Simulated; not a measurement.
```xyz
21
Lattice="3.197 0.000 0.000 -1.598 2.768 0.000 0.000 0.000 69.520" Properties=species:S:1:pos:R:3 subject="Hf(0001) / 4.5 Å / 1 layer Zr(0001) / 5.5 Å / Hf(0001): current against voltage" method="plane-wave DFT, PBE, PAW files; density and current solved under bias between two reservoirs (Landauer), atoms on ideal sites; PAW set soft_1" program="unnamed code" settings_of_one_run="cutoff 420 eV, 7×7×1 k-mesh, Fermi-Dirac occupations, smearing width 0.1 eV, lead face Hf(0001), film Zr(0001), film layers 1, gap left 4.5 Å, gap right 5.5 Å, PAW set soft 1" cost="2 runs, 42 min in all on 4 threads of Arm Neoverse V1, shared host (the runs of this entry)" notes="The program’s warnings: xc potential rough in thin density. The program’s estimate of what unresolved edges and levels may hide is 0.31 times the current at worst; it passes a fifth at 0.5 V, so those currents, and ratios taken from them, are uncertain by as much. On every other k-point the current without the probe differs by up to 149 % (at 0.5 V), so these currents give the order of magnitude alone. Spin-orbit coupling is left out, which matters for Hf." conductance_at_0_v_with_the_probe="2.4e13 S/m²" current_density_at_0p5_v_with_the_probe="9.26e12 A/m²" voltage_drop_at_0p5_v_with_the_probe="0.458 V"
Hf    0.000    1.846    7.000
Hf    1.598    0.923    9.529
Hf    0.000    1.846   12.058
Hf    1.598    0.923   14.587
Hf    0.000    1.846   17.116
Hf    1.598    0.923   19.645
Hf    0.000    1.846   22.173
Hf    1.598    0.923   24.702
Hf    0.000    1.846   27.231
Hf    1.598    0.923   29.760
Zr    0.000    1.846   34.260
Hf    1.598    0.923   39.760
Hf    0.000    1.846   42.289
Hf    1.598    0.923   44.818
Hf    0.000    1.846   47.347
Hf    1.598    0.923   49.876
Hf    0.000    1.846   52.405
Hf    1.598    0.923   54.934
Hf    0.000    1.846   57.462
Hf    1.598    0.923   59.991
Hf    0.000    1.846   62.520
```

[Logs are printed without paths, hosts, clocks, repeated set-up lines and the standing remarks that a program may print on its own settings, such as how far it seeks lower states.]

[Hosts, paths, dates, database ids (printed as entryN), source tags and the programs' standing remarks are cut or masked in the printed files.]
